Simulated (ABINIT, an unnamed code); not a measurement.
# GaI3 (Pm-3m): zone-centre phonons

Wanted: the vibrations of GaI3 (Pm-3m) at Γ, by two programs.

Program: ABINIT 10.8.3. Level of theory: DFT LDA, scalar-relativistic, plane waves, HGH norm-conserving pseudopotentials. Results are calculated unless marked as measured.

The structure was built from a prototype and need not be the compound's stable phase.

### Step 1. Starting point

It takes space group Pm-3m (No. 221, cubic). The conventional cell has a = 5.514 Å, b = 5.514 Å, c = 5.514 Å, α = 90.00°, β = 90.00°, γ = 90.00°. Nearest to Ga lie 6 I at 2.76 Å. Nearest to I lie 2 Ga at 2.76 Å. Farther neighbours and most contacts between anions are not listed.

As a file:

```cif
data_structure
_symmetry_space_group_name_H-M 'Pm-3m'
_symmetry_Int_Tables_number 221
_cell_length_a 5.5143
_cell_length_b 5.5143
_cell_length_c 5.5143
_cell_angle_alpha 90.000
_cell_angle_beta 90.000
_cell_angle_gamma 90.000
_cell_volume 167.68
loop_
_atom_site_label
_atom_site_type_symbol
_atom_site_symmetry_multiplicity
_atom_site_Wyckoff_symbol
_atom_site_fract_x
_atom_site_fract_y
_atom_site_fract_z
_atom_site_occupancy
Ga1 Ga 1 a 0.00000 0.00000 0.00000 1
I1 I 3 d 0.50000 0.00000 0.00000 1
```

### Step 2. Relaxation

The harmonic expansion needs vanishing forces, and a free crystal bears no stress, so cell and atoms are brought to rest. Stress is more sensitive to the basis than forces are: the last 3 Ha under the cutoff are smoothed with ecutsm, and the cutoff is raised above that of the later runs.

The starting cell comes from a relaxation made beforehand in the unnamed code (LDA, PseudoDojo NC).

The input, relax.abi:

```
# relaxation
ionmov 2
optcell 2
dilatmx 1.08
ntime 40
tolmxf 1.0d-05
tolvrs 1.0d-14
prtwf 0
prtden 0
chksymtnons 0

# basis, mesh and filling
ecut 26.0
ecutsm 3.0
ixc 7
ngkpt 6 6 6
nshiftk 1
shiftk 0.0 0.0 0.0
istwfk *1
occopt 7
tsmear 0.01
nband 19
nstep 100
diemac 1000000.0
prtebands 0
prtgsr 0

# cell and atoms
acell 10.42059443 10.42059443 10.42059443
rprim 
    1.0 0.0 0.0
    0.0 1.0 0.0
    0.0 0.0 1.0
ntypat 2
znucl 31 53
natom 4
typat 1 2 2 2
xred 
    0.0 0.0 0.0
    0.5 0.0 0.0
    0.0 0.5 0.0
    0.0 0.0 0.5
pp_dirpath "./pseudo"
pseudos "Ga.hgh, I.hgh"
```

Run with:

```
OMP_NUM_THREADS=1 mpirun -n 4 abinit relax.abi > relax.log
```

Numbers of over 12 decimals in the logs are rounded to 6 here.

relax.abo, the main output file:

```text
[banners, grids, parts of the stress and lines that vanish by symmetry left out]
- input  file    -> relax.abi
- output file    -> relax.abo
- root for input  files -> relaxi
[...]
Symmetries : space group Pm -3 m (#221); Bravais cP (primitive cubic)
[...]
mpw =        9104          nfft =      157464          nkpt =          20
[...]
== DATASET  1 ==================================================================
[...]
cutoff_energies: {ecut:  26.0, pawecutdg:  -1.0, }
[...]
Exchange-correlation functional for the present dataset will be:
  LDA: Perdew-Wang 92 LSD fit to Ceperley-Alder data - ixc=7
[...]
ETOT  1  -36.872616403554    -3.687E+01 5.797E-02 1.854E+02
 ETOT  2  -36.911027250900    -3.841E-02 4.272E-03 5.650E+00
 ETOT  3  -36.911232650852    -2.054E-04 1.895E-03 2.051E+00
 ETOT  4  -36.911252629376    -1.998E-05 1.151E-03 8.975E-01
 ETOT  5  -36.911276463435    -2.383E-05 3.963E-04 5.524E-03
[...]
At SCF step   13       vres2   =  4.66E-16 < tolvrs=  1.00E-14 =>converged.
[...]
sigma(1 1)=  6.98630803E-07  sigma(3 2)=  0.00000000E+00
  sigma(2 2)=  6.98630803E-07  sigma(3 1)=  0.00000000E+00
  sigma(3 3)=  6.98630803E-07  sigma(2 1)=  0.00000000E+00
[...]
convergence: {deltae:  3.119E-12, res2:  4.659E-16, residm:  1.624E-05, diffor: null, }
etotal    :  -3.69112772E+01
[...]
ETOT  1  -36.911277261766    -3.691E+01 1.203E-05 1.966E-04
[...]
At SCF step    9       vres2   =  3.08E-16 < tolvrs=  1.00E-14 =>converged.
[...]
sigma(1 1)=  6.44097330E-07  sigma(3 2)=  0.00000000E+00
  sigma(2 2)=  6.44097330E-07  sigma(3 1)=  0.00000000E+00
  sigma(3 3)=  6.44097330E-07  sigma(2 1)=  0.00000000E+00
[...]
convergence: {deltae:  6.963E-13, res2:  3.080E-16, residm:  3.712E-06, diffor: null, }
etotal    :  -3.69112773E+01
[...]
ETOT  1  -36.911276087648    -3.691E+01 1.260E-04 2.738E-02
[...]
ETOT  9  -36.911277542396    -1.634E-13 2.784E-06 4.380E-14
 ETOT 10  -36.911277542398    -1.975E-12 1.418E-06 6.553E-16
 At SCF step   10       vres2   =  6.55E-16 < tolvrs=  1.00E-14 =>converged.
[...]
sigma(1 1)= -8.28552494E-10  sigma(3 2)=  0.00000000E+00
  sigma(2 2)= -8.28552496E-10  sigma(3 1)=  0.00000000E+00
  sigma(3 3)= -8.28552497E-10  sigma(2 1)=  0.00000000E+00
[...]
convergence: {deltae: -1.975E-12, res2:  6.553E-16, residm:  1.418E-06, diffor: null, }
etotal    :  -3.69112775E+01
[...]
At Broyd/MD step   3, gradients are converged :
[...]
sigma(1 1)= -8.28552494E-10  sigma(3 2)=  0.00000000E+00
  sigma(2 2)= -8.28552496E-10  sigma(3 1)=  0.00000000E+00
  sigma(3 3)= -8.28552497E-10  sigma(2 1)=  0.00000000E+00
[...]
- sigma(1 1)= -2.43768560E-05  sigma(3 2)=  0.00000000E+00
- sigma(2 2)= -2.43768560E-05  sigma(3 1)=  0.00000000E+00
- sigma(3 3)= -2.43768561E-05  sigma(2 1)=  0.00000000E+00
[...]
fcart     -0.0000000000E+00 -0.0000000000E+00 -0.0000000000E+00
           strten     -8.2855249441E-10 -8.2855249614E-10 -8.2855249701E-10
================================================================================

[key lines of the parts left out:]
pressure_GPa:   2.4377E-05
Total energy (etotal) [Ha]= -3.69112775423975E+01
```

Elapsed: 90 s, on 4 MPI ranks of Arm Neoverse V2, shared host; 6 min of CPU time.

Little changed from the start: no atom moved by 0.005 Å and no cell edge by 0.1 %.

Read from the output:

```yaml
volume_per_atom: 41.89 Å³
pressure: 2.44e-5 GPa
gap_on_the_k_mesh: 0 eV
```

### Step 3. Self-consistent run for the response

First-order wavefunctions inherit every error of the ground state, hence the very tight tolvrs. Occupations are smeared.

The input, gs.abi:

```
# ground state
tolvrs 1.0d-16
prtden 1
prtwf 1

# basis, mesh and filling
ecut 20.0
ixc 7
ngkpt 6 6 6
nshiftk 1
shiftk 0.0 0.0 0.0
istwfk *1
occopt 7
tsmear 0.01
nband 19
nstep 100
diemac 1000000.0
prtebands 0
prtgsr 0

# cell and atoms
acell 10.41779852 10.41779852 10.41779852
rprim 
    1.0 0.0 0.0
    0.0 1.0 0.0
    0.0 0.0 1.0
ntypat 2
znucl 31 53
natom 4
typat 1 2 2 2
xred 
    0.0 0.0 0.0
    0.5 0.0 0.0
    0.0 0.5 0.0
    0.0 0.0 0.5
pp_dirpath "./pseudo"
pseudos "Ga.hgh, I.hgh"
```

Run with:

```
OMP_NUM_THREADS=1 mpirun -n 4 abinit gs.abi > gs.log
```

gs.abo, the main output file:

```text
[banners, grids, parts of the stress and lines that vanish by symmetry left out]
- input  file    -> gs.abi
- output file    -> gs.abo
- root for input  files -> gsi
[...]
Symmetries : space group Pm -3 m (#221); Bravais cP (primitive cubic)
[...]
mpw =        4853          nfft =       91125          nkpt =          20
[...]
== DATASET  1 ==================================================================
[...]
cutoff_energies: {ecut:  20.0, pawecutdg:  -1.0, }
[...]
Exchange-correlation functional for the present dataset will be:
  LDA: Perdew-Wang 92 LSD fit to Ceperley-Alder data - ixc=7
[...]
ETOT  1  -36.870903214811    -3.687E+01 5.767E-02 1.074E+02
 ETOT  2  -36.909698145153    -3.879E-02 1.462E-02 3.240E+00
 ETOT  3  -36.909888315629    -1.902E-04 2.813E-03 1.191E+00
 ETOT  4  -36.909908620817    -2.031E-05 1.357E-03 5.115E-01
 ETOT  5  -36.909932236735    -2.362E-05 1.202E-03 2.917E-03
[...]
ETOT 13  -36.909932957683    -1.492E-13 1.597E-05 2.732E-16
 ETOT 14  -36.909932957682     3.908E-13 3.049E-05 1.051E-19
 At SCF step   14       vres2   =  1.05E-19 < tolvrs=  1.00E-16 =>converged.
[...]
sigma(1 1)=  5.89569580E-06  sigma(3 2)=  0.00000000E+00
  sigma(2 2)=  5.89569580E-06  sigma(3 1)=  0.00000000E+00
  sigma(3 3)=  5.89569580E-06  sigma(2 1)=  0.00000000E+00
[...]
convergence: {deltae:  3.908E-13, res2:  1.051E-19, residm:  3.049E-05, diffor: null, }
etotal    :  -3.69099330E+01
[...]
sigma(1 1)=  5.89569580E-06  sigma(3 2)=  0.00000000E+00
  sigma(2 2)=  5.89569580E-06  sigma(3 1)=  0.00000000E+00
  sigma(3 3)=  5.89569580E-06  sigma(2 1)=  0.00000000E+00
[...]
- sigma(1 1)=  1.73457359E-01  sigma(3 2)=  0.00000000E+00
- sigma(2 2)=  1.73457359E-01  sigma(3 1)=  0.00000000E+00
- sigma(3 3)=  1.73457359E-01  sigma(2 1)=  0.00000000E+00
[...]
fcart     -0.0000000000E+00 -0.0000000000E+00 -0.0000000000E+00
           strten      5.8956958006E-06  5.8956958006E-06  5.8956958006E-06
================================================================================

[key lines of the parts left out:]
pressure_GPa:  -1.7346E-01
```

Run time: 21 s. Hardware: 4 MPI ranks.

This step gave:

```yaml
pressure: -0.1735 GPa
```

The cell stands at -0.17 GPa: the relaxation ran with a smoothed and higher cutoff, and the difference is a stress of the finite basis.

(Part 1 of 4 ends here.)

[Host names and launcher messages were left out of these logs when they were recorded.]

[Logs are printed without paths, hosts, clocks, repeated set-up lines and the standing remarks that a program may print on its own settings, such as how far it seeks lower states.]

[Hosts, paths, dates, database ids (printed as entryN), source tags and the programs' standing remarks are cut or masked in the printed files.]
